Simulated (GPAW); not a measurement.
# N K ELNES/XANES of wurtzite (AlN)₁₋ₓ(InN)ₓ at x = 0 from DFT

Aim: the N K edge in wurtzite (AlN)₁₋ₓ(InN)ₓ at x = 0, one member of a composition series.

Calculated with GPAW 26.7.0; X-ray absorption from dipole matrix elements to empty bands, plane-wave PAW PBE.

Most raw output is cut from this account.

## 1. The starting structure

Symmetry: P6_3mc, No. 186, hexagonal system. The conventional cell has a = 3.112 Å, b = 3.112 Å, c = 4.982 Å, α = 90.00°, β = 90.00°, γ = 120.00°. Al has 4 N at 1.89 Å nearest. Nearest to N lie 4 Al at 1.89 Å. 16-atom wurtzite cell, 0 of 8 Al sites taken by In at random, lattice constants typed for the ends and interpolated (Vegard). Farther neighbours and most contacts between anions are not listed.

Structure file:

```xyz
16
Lattice="6.2240 0.0000 0.0000 0.0000 5.3901 0.0000 0.0000 0.0000 4.9820" Properties=species:S:1:pos:R:3 pbc="T T T"
Al    0.0000    0.0000    0.0000
N     0.0000    1.7967    0.5975
Al    0.0000    1.7967    2.4910
N     0.0000    0.0000    3.0885
Al    1.5560    2.6951    0.0000
N     1.5560    4.4918    0.5975
Al    1.5560    4.4918    2.4910
N     1.5560    2.6951    3.0885
Al    3.1120    0.0000    0.0000
N     3.1120    1.7967    0.5975
Al    3.1120    1.7967    2.4910
N     3.1120    0.0000    3.0885
Al    4.6680    2.6951    0.0000
N     4.6680    4.4918    0.5975
Al    4.6680    4.4918    2.4910
N     4.6680    2.6951    3.0885
```

## 2. Relaxation

The cell was built by hand, so its atoms are relaxed first: near-edge features follow bond lengths closely.

File relax.py:

```python
import numpy as np
from ase import Atoms
from ase.parallel import parprint, paropen
from gpaw import GPAW, PW, FermiDirac, Mixer, MixerDif, setup_paths
from ase.optimize import BFGS

atoms = Atoms('AlNAlNAlNAlNAlNAlNAlNAlN',
    cell=[[6.224, 0, 0],
     [0, 5.390142, 0],
     [0, 0, 4.982]],
    scaled_positions=[[0, 0, 0],
     [0, 0.333333, 0.119938],
     [0, 0.333333, 0.5],
     [0, 0, 0.619938],
     [0.25, 0.5, 0],
     [0.25, 0.833333, 0.119938],
     [0.25, 0.833333, 0.5],
     [0.25, 0.5, 0.619938],
     [0.5, 0, 0],
     [0.5, 0.333333, 0.119938],
     [0.5, 0.333333, 0.5],
     [0.5, 0, 0.619938],
     [0.75, 0.5, 0],
     [0.75, 0.833333, 0.119938],
     [0.75, 0.833333, 0.5],
     [0.75, 0.5, 0.619938]],
    pbc=True)
atoms.calc = GPAW(legacy_gpaw=True, mode=PW(500, force_complex_dtype=True), xc='PBE', setups={},
    kpts={'size': (3, 3, 4), 'gamma': True}, occupations=FermiDirac(0.08),
    charge=0, mixer=Mixer(0.1, 5, 50), maxiter=150,
    convergence={'density': 0.0001, 'eigenstates': 1e-6}, txt='relax.txt')
steps = []
opt = BFGS(atoms, logfile='-')
opt.attach(lambda: steps.append([atoms.get_potential_energy(), float(np.linalg.norm(atoms.get_forces(), axis=1).max())]))
done = opt.run(fmax=0.05, steps=30)
out = dict(done=bool(done), steps=steps, frac=atoms.get_scaled_positions().tolist())
import json
with paropen('out.json', 'w') as f:
    json.dump(out, f)
```

Launch:

```console
$ OMP_NUM_THREADS=1 mpirun -n 4 gpaw python relax.py
```

It took 34 s on 4 MPI ranks of Intel Xeon Platinum 8223CL at 3.00GHz (Skylake/Cascade Lake), shared host; peak memory 0.28 GiB.

In 2 steps the energy fell by 5 meV (energies extrapolated to zero smearing) and the largest force to 0.018 eV/Å. Atom 2 (N; the text counts from 1, the script from 0) is among those that moved most, by 0.01 Å.

## 3. The field without a hole

The ground state comes first: it tells whether the system has a gap, which decides how the excited electron is treated.

File scf.py:

```python
import numpy as np
from ase import Atoms
from ase.parallel import parprint, paropen
from gpaw import GPAW, PW, FermiDirac, Mixer, MixerDif, setup_paths
from gpaw.test import gen
setup_paths.insert(0, '.')
gen('N', name='nch1s', xcname='PBE', corehole=(1, 0, 0), write_xml=True)
from gpaw.mpi import world
world.barrier()

atoms = Atoms('AlNAlNAlNAlNAlNAlNAlNAlN',
    cell=[[6.224, 0, 0],
     [0, 5.390142, 0],
     [0, 0, 4.982]],
    scaled_positions=[[0, 0.9999669, 0.0009737],
     [0, 0.3331664, 0.1188775],
     [0, 0.3333383, 0.5009372],
     [0, 0.0000292, 0.6189926],
     [0.2499996, 0.4999702, 0.0009706],
     [0.2500186, 0.833165, 0.1188783],
     [0.2499996, 0.8333349, 0.500934],
     [0.2500187, 0.5000305, 0.6189935],
     [0.5, 0.9999765, 0.0009677],
     [0.5, 0.3331636, 0.1188783],
     [0.5, 0.3333287, 0.5009312],
     [0.5, 0.0000323, 0.6189929],
     [0.7500004, 0.4999702, 0.0009706],
     [0.7499814, 0.833165, 0.1188783],
     [0.7500004, 0.8333349, 0.500934],
     [0.7499813, 0.5000305, 0.6189935]],
    pbc=True)
atoms.calc = calc = GPAW(legacy_gpaw=True, mode=PW(500, force_complex_dtype=True), xc='PBE', setups={1: 'nch1s'},
    kpts={'size': (4, 5, 5), 'gamma': True}, occupations=FermiDirac(0.05),
    charge=0, mixer=Mixer(0.1, 5, 50), maxiter=150,
    convergence={'density': 0.0001, 'eigenstates': 1e-6}, txt='scf.txt')
energy = atoms.get_potential_energy() + calc.get_reference_energy()
ef = calc.get_fermi_level()
out = dict(energy=energy, fermi=ef, forces=atoms.get_forces().tolist())
parprint(f'all-electron energy {energy:.4f} eV, Fermi level {ef:.4f} eV')
ev = np.array([[calc.get_eigenvalues(k, s) for k in range(len(calc.get_ibz_k_points()))] for s in range(calc.get_number_of_spins())])
out['homo'], out['lumo'], out['counts'] = ev[ev < ef].max(), ev[ev > ef].min(), sorted(set((ev < ef).sum((0, 2)).tolist()))
out['filled'] = (ev[:, 0] < ef).sum(1).tolist()
import json
with paropen('out.json', 'w') as f:
    json.dump(out, f)
```

Launch:

```console
$ OMP_NUM_THREADS=1 mpirun -n 4 gpaw python scf.py
```

Elapsed: 43 s, on 4 MPI ranks; peak memory 0.3 GiB.

The mesh shows a gap of 4.11 eV. The excited electron is kept all the same, so that all members of the series, with or without a gap, are treated alike.

## 4. Reference energy of the cell

The photon energy needs a difference of total energies, so the cell and mesh of the coming hole run are first run without a hole.

scf.py, as its differences from that of step 3:

```diff
@@ -32,3 +32,3 @@
 atoms.calc = calc = GPAW(legacy_gpaw=True, mode=PW(500, force_complex_dtype=True), xc='PBE', setups={1: 'nch1s'},
-    kpts={'size': (4, 5, 5), 'gamma': True}, occupations=FermiDirac(0.05),
+    kpts={'size': (3, 3, 3), 'gamma': True}, occupations=FermiDirac(0.02),
     charge=0, mixer=Mixer(0.1, 5, 50), maxiter=150,
```

The job ended after 16 s (4 MPI ranks; peak memory 0.24 GiB; 64 s of CPU time).

Reference energy: -64795.222 eV with the cores included.

## 5. Spectrum with XCH, N atom 2

The holes are 5.0 Å apart. In GPAW the data set carries the hole's charge, so charge=0 means a charged cell and charge=-1 a neutral one. The excited electron is kept in the cell, where it fills the lowest empty states and screens the hole. After the field has converged, empty bands are computed with the density fixed and the dipole matrix elements are summed.

The absorber has 3 Al at 1.89 Å and 1 Al at 1.90 Å (tetrahedral).

File xas.py:

```python
import numpy as np
from ase import Atoms
from ase.parallel import parprint, paropen
from gpaw import GPAW, PW, FermiDirac, Mixer, MixerDif, setup_paths
from gpaw.test import gen
setup_paths.insert(0, '.')
gen('N', name='fch1s', xcname='PBE', corehole=(1, 0, 1), write_xml=True)
from gpaw.mpi import world
world.barrier()

atoms = Atoms('AlNAlNAlNAlNAlNAlNAlNAlN',
    cell=[[6.224, 0, 0],
     [0, 5.390142, 0],
     [0, 0, 4.982]],
    scaled_positions=[[0, 0.9999669, 0.0009737],
     [0, 0.3331664, 0.1188775],
     [0, 0.3333383, 0.5009372],
     [0, 0.0000292, 0.6189926],
     [0.2499996, 0.4999702, 0.0009706],
     [0.2500186, 0.833165, 0.1188783],
     [0.2499996, 0.8333349, 0.500934],
     [0.2500187, 0.5000305, 0.6189935],
     [0.5, 0.9999765, 0.0009677],
     [0.5, 0.3331636, 0.1188783],
     [0.5, 0.3333287, 0.5009312],
     [0.5, 0.0000323, 0.6189929],
     [0.7500004, 0.4999702, 0.0009706],
     [0.7499814, 0.833165, 0.1188783],
     [0.7500004, 0.8333349, 0.500934],
     [0.7499813, 0.5000305, 0.6189935]],
    pbc=True)
atoms.calc = calc = GPAW(legacy_gpaw=True, mode=PW(500, force_complex_dtype=True), xc='PBE', setups={1: 'fch1s'},
    kpts={'size': (3, 3, 3), 'gamma': True}, occupations=FermiDirac(0.04),
    charge=-1, mixer=Mixer(0.1, 5, 50), maxiter=150,
    convergence={'density': 0.0001, 'eigenstates': 1e-6}, txt='scf.txt')
energy = atoms.get_potential_energy() + calc.get_reference_energy()
ef = calc.get_fermi_level()
out = dict(energy=energy, fermi=ef, forces=atoms.get_forces().tolist())
parprint(f'all-electron energy {energy:.4f} eV, Fermi level {ef:.4f} eV')
ev = np.array([[calc.get_eigenvalues(k, s) for k in range(len(calc.get_ibz_k_points()))] for s in range(calc.get_number_of_spins())])
out['homo'], out['lumo'], out['counts'] = ev[ev < ef].max(), ev[ev > ef].min(), sorted(set((ev < ef).sum((0, 2)).tolist()))
out['filled'] = (ev[:, 0] < ef).sum(1).tolist()

from ase.units import Ha
from gpaw.xas import dipole_matrix_elements
nb = int(calc.get_number_of_electrons() / 2) + 87
top, nb = nb, nb + 8 + nb // 12
nscf = calc.fixed_density(kpts={'size': (4, 4, 4), 'gamma': True}, nbands=nb,
    convergence={'bands': top, 'eigenstates': 5e-3}, maxiter=60, txt='nscf.txt')
cell = atoms.cell.array
ops = [cell.T @ U.T @ np.linalg.inv(cell.T) for U in nscf.wfs.kd.symmetry.op_scc]
filled = [32]  # bands filled in the ground state, by spin
E = np.arange(-6, 30, 0.1)
fwhm = np.interp(E, [4, 25], [0.9, 3.5])
Y, X, zero, highest = 0, 0, 1e9, 1e9
for spin in range(nscf.get_number_of_spins()):
    wfs = nscf.wfs
    mine = wfs.bd.get_slice()  # this rank's bands
    A = dipole_matrix_elements(wfs.setups[1])
    eps = np.zeros((wfs.kd.nibzkpts, nb))
    d = np.zeros((3, A.shape[1], wfs.kd.nibzkpts, nb), complex)
    for kpt in wfs.kpt_u:
        if kpt.s == spin and 1 in kpt.P_ani:
            eps[kpt.k, mine] = kpt.eps_n * Ha
            d[:, :, kpt.k, mine] = (kpt.weight * wfs.nspins / 2) ** 0.5 * np.inner(A, kpt.P_ani[1])
    world.sum(eps)
    world.sum(d)
    T = np.einsum('amkn,bmkn->abkn', d, d.conj()).real
    T = sum(np.einsum('ai,ijkn,bj->abkn', R, T, R) for R in ops) / len(ops)
    empty = np.ones_like(eps, bool) & (np.arange(nb) >= filled[spin])
    zero, highest = min(zero, eps[empty].min()), min(highest, eps[:, top - 1].min())
    lines = [(eps, T, empty)] if spin == 0 else lines + [(eps, T, empty)]
for eps, T, empty in lines:
    f = np.einsum('aakn->akn', T).reshape(3, -1)
    x = eps.ravel() - zero
    w = np.interp(x, E, fwhm) / 2.35482
    g = np.exp(-0.5 * ((E[:, None] - x) / w) ** 2) / (w * (2 * np.pi) ** 0.5)
    Y = Y + (f * empty.ravel()) @ g.T
    X = X + (f * ~empty.ravel()) @ g.T
out.update(E=E.round(2).tolist(), xas=Y.tolist(), xes=X.tolist(), zero=zero, valid=highest - zero, nk=len(eps), nb=nb)
for i in range(0, len(E), 10):
    parprint(f'{E[i]:7.2f}', *(f'{v:10.3e}' for v in Y[:, i]))
import json
with paropen('out.json', 'w') as f:
    json.dump(out, f)
```

Launch:

```console
$ OMP_NUM_THREADS=1 mpirun -n 4 gpaw python xas.py
```

It took 77 s on 4 MPI ranks; peak memory 0.38 GiB.

The N K spectrum, N atom 2, excited-electron core hole (neutral cell) (energy from the bottom of the conduction band, which holds the excited electron; intensity scaled to a mean of 1 over the first 20 eV; polarised curves are means over the symmetry-equivalent atoms):

```tsv
E (eV)	isotropic	ε ⊥ c	ε ∥ c
-2.0	0.00	0.00	0.00
-1.4	0.00	0.00	0.00
-0.8	0.00	0.00	0.00
-0.2	0.00	0.00	0.00
0.4	0.03	0.03	0.02
1.0	0.21	0.20	0.22
1.6	0.96	0.89	1.09
2.2	1.85	1.81	1.91
2.8	1.76	1.69	1.92
3.4	1.41	1.38	1.48
4.0	1.40	1.56	1.07
4.6	1.98	2.27	1.41
5.2	2.23	2.36	1.97
5.8	1.74	1.72	1.78
6.4	1.55	1.45	1.76
7.0	1.99	1.74	2.48
7.6	1.98	1.78	2.39
8.2	1.39	1.31	1.56
8.8	0.89	0.96	0.75
9.4	0.64	0.78	0.37
10.0	0.59	0.72	0.31
10.6	0.65	0.76	0.43
11.2	0.69	0.73	0.61
11.8	0.64	0.61	0.70
12.4	0.52	0.46	0.63
13.0	0.41	0.36	0.51
13.6	0.39	0.35	0.46
14.2	0.43	0.41	0.47
14.8	0.48	0.48	0.49
15.4	0.50	0.50	0.51
16.0	0.52	0.50	0.55
16.6	0.58	0.54	0.65
17.2	0.69	0.65	0.78
17.8	0.84	0.81	0.89
18.4	0.96	0.97	0.96
19.0	1.05	1.09	0.98
19.6	1.11	1.17	1.00
20.2	1.15	1.22	1.01
20.8	1.18	1.25	1.02
21.4	1.18	1.25	1.04
22.0	1.14	1.18	1.05
22.6	1.06	1.07	1.04
23.2	0.95	0.92	1.01
23.8	0.84	0.78	0.96
```

Main maxima below 23 eV (height): 2.4 eV (1.92), 5.0 eV (2.27), 7.3 eV (2.10), 11.2 eV (0.69) and 21.1 eV (1.18). A K edge sees empty p states on the absorber.

The total-energy difference is 407.25 eV. One term is added: -7.82 eV, since the hole is spin-paired here and a spin-polarised one costs that much less in the free atom (computed apart). The photon energy is then 399.43 eV. The functional leaves an error of a few eV in such absolute values.

## 6. Reference energy of the cell

The absorbing element, whose data set is made anew, changes for the next run, so it gets a reference energy of its own.

scf.py, as its differences from that of step 4:

```diff
@@ -6,3 +6,3 @@
 setup_paths.insert(0, '.')
-gen('N', name='nch1s', xcname='PBE', corehole=(1, 0, 0), write_xml=True)
+gen('Al', name='nch1s', xcname='PBE', corehole=(1, 0, 0), write_xml=True)
 from gpaw.mpi import world
@@ -31,3 +31,3 @@
     pbc=True)
-atoms.calc = calc = GPAW(legacy_gpaw=True, mode=PW(500, force_complex_dtype=True), xc='PBE', setups={1: 'nch1s'},
+atoms.calc = calc = GPAW(legacy_gpaw=True, mode=PW(500, force_complex_dtype=True), xc='PBE', setups={0: 'nch1s'},
     kpts={'size': (3, 3, 3), 'gamma': True}, occupations=FermiDirac(0.02),
```

Launch:

```console
$ OMP_NUM_THREADS=1 mpirun -n 4 gpaw python scf.py
```

Elapsed: 17 s, on 4 MPI ranks; peak memory 0.24 GiB; 68 s of CPU time.

Reference energy: -64795.222 eV with the cores included.

## 7. Spectrum with XCH, Al atom 1

The holes are 5.0 Å apart. The excited electron is kept in the cell, where it fills the lowest empty states and screens the hole. After the field has converged, empty bands are computed with the density fixed and the dipole matrix elements are summed.

The absorber has 3 N at 1.89 Å and 1 N at 1.90 Å (tetrahedral).

xas.py, as its differences from that of step 5:

```diff
@@ -6,3 +6,3 @@
 setup_paths.insert(0, '.')
-gen('N', name='fch1s', xcname='PBE', corehole=(1, 0, 1), write_xml=True)
+gen('Al', name='fch1s', xcname='PBE', corehole=(1, 0, 1), write_xml=True)
 from gpaw.mpi import world
@@ -31,3 +31,3 @@
     pbc=True)
-atoms.calc = calc = GPAW(legacy_gpaw=True, mode=PW(500, force_complex_dtype=True), xc='PBE', setups={1: 'fch1s'},
+atoms.calc = calc = GPAW(legacy_gpaw=True, mode=PW(500, force_complex_dtype=True), xc='PBE', setups={0: 'fch1s'},
     kpts={'size': (3, 3, 3), 'gamma': True}, occupations=FermiDirac(0.04),
@@ -58,3 +58,3 @@
     mine = wfs.bd.get_slice()  # this rank's bands
-    A = dipole_matrix_elements(wfs.setups[1])
+    A = dipole_matrix_elements(wfs.setups[0])
     eps = np.zeros((wfs.kd.nibzkpts, nb))
@@ -62,5 +62,5 @@
     for kpt in wfs.kpt_u:
-        if kpt.s == spin and 1 in kpt.P_ani:
+        if kpt.s == spin and 0 in kpt.P_ani:
             eps[kpt.k, mine] = kpt.eps_n * Ha
-            d[:, :, kpt.k, mine] = (kpt.weight * wfs.nspins / 2) ** 0.5 * np.inner(A, kpt.P_ani[1])
+            d[:, :, kpt.k, mine] = (kpt.weight * wfs.nspins / 2) ** 0.5 * np.inner(A, kpt.P_ani[0])
     world.sum(eps)
```

Launch:

```console
$ OMP_NUM_THREADS=1 mpirun -n 4 gpaw python xas.py
```

The job ended after 86 s (4 MPI ranks; peak memory 0.38 GiB).

The Al K spectrum, Al atom 1, excited-electron core hole (neutral cell) (energy from the bottom of the conduction band, which holds the excited electron; intensity scaled to a mean of 1 over the first 20 eV; polarised curves are means over the symmetry-equivalent atoms):

```tsv
E (eV)	isotropic	ε ⊥ c	ε ∥ c
-2.0	0.00	0.00	0.00
-1.0	0.00	0.00	0.00
0.0	0.01	0.01	0.02
1.0	0.77	0.71	0.89
2.0	1.55	1.58	1.51
3.0	0.68	0.56	0.92
4.0	0.71	0.48	1.18
5.0	1.21	0.98	1.67
6.0	1.74	1.89	1.45
7.0	2.31	3.05	0.84
8.0	1.18	1.38	0.77
9.0	0.94	0.82	1.17
10.0	1.04	0.84	1.45
11.0	1.01	0.84	1.35
12.0	0.75	0.64	0.99
13.0	0.53	0.49	0.61
14.0	0.58	0.55	0.63
15.0	0.63	0.60	0.69
16.0	0.73	0.71	0.79
17.0	0.97	0.98	0.94
18.0	1.12	1.21	0.93
19.0	1.03	1.16	0.76
20.0	0.81	0.90	0.62
21.0	0.61	0.66	0.53
22.0	0.48	0.50	0.44
23.0	0.42	0.42	0.42
```

Main maxima below 23 eV (height): 1.7 eV (1.67), 6.8 eV (2.37), 10.4 eV (1.06) and 18.1 eV (1.12). 

The total-energy difference is 1573.89 eV. One term is added: -13.99 eV, since the hole is spin-paired here and a spin-polarised one costs that much less in the free atom (computed apart). The photon energy is then 1559.90 eV. The tabulated edge of the element is 1559 eV. The functional leaves an error of a few eV in such absolute values.

## 8. Outcome

```
absorber and edge                               : N K, atom 2 of the ground-state input (counted from 1)
surroundings                                    : 3 Al at 1.89 Å and 1 Al at 1.90 Å (tetrahedral)
highest intensity below 16 eV                   : 5.0 eV above the zero, height 2.27
photon energy of the zero, with the added terms : 399.4 eV (raw 407.3 eV; uncertain by a few eV)
```

In words: The N K edge of atom 2, with 3 Al at 1.89 Å and 1 Al at 1.90 Å (tetrahedral), has its highest intensity of the first 16 eV at 5.0 eV above the zero, near 404 eV in photon energy (uncertain by a few eV), 2.3 times the mean level of the first 20 eV (Gaussian full width 0.9 eV up to 4 eV, rising linearly to 3.5 eV at 25 eV). At the N K edge of atom 2 polarisation matters most near 4.6 eV, where the curves differ by 0.9 on this scale. The holes are only 5.0 Å apart, so the shape is probably not converged with cell size; no larger cell was run here. The mesh is coarse (0.32 Å⁻¹ between points), so small maxima may be mesh ripples.

[Logs are printed without paths, hosts, clocks, repeated set-up lines and the standing remarks that a program may print on its own settings, such as how far it seeks lower states.]

[Hosts, paths, dates, database ids (printed as entryN), source tags and the programs' standing remarks are cut or masked in the printed files.]

[Lists of maxima count a maximum above −3 eV only where it reaches 4 % of the highest in the window and stands out from its surroundings by 2 % of it (1.5 % where it reaches 55 %); shoulders and weaker maxima are passed over, and of the rest the first, up to two pre-edge ones and the few strongest are named.]
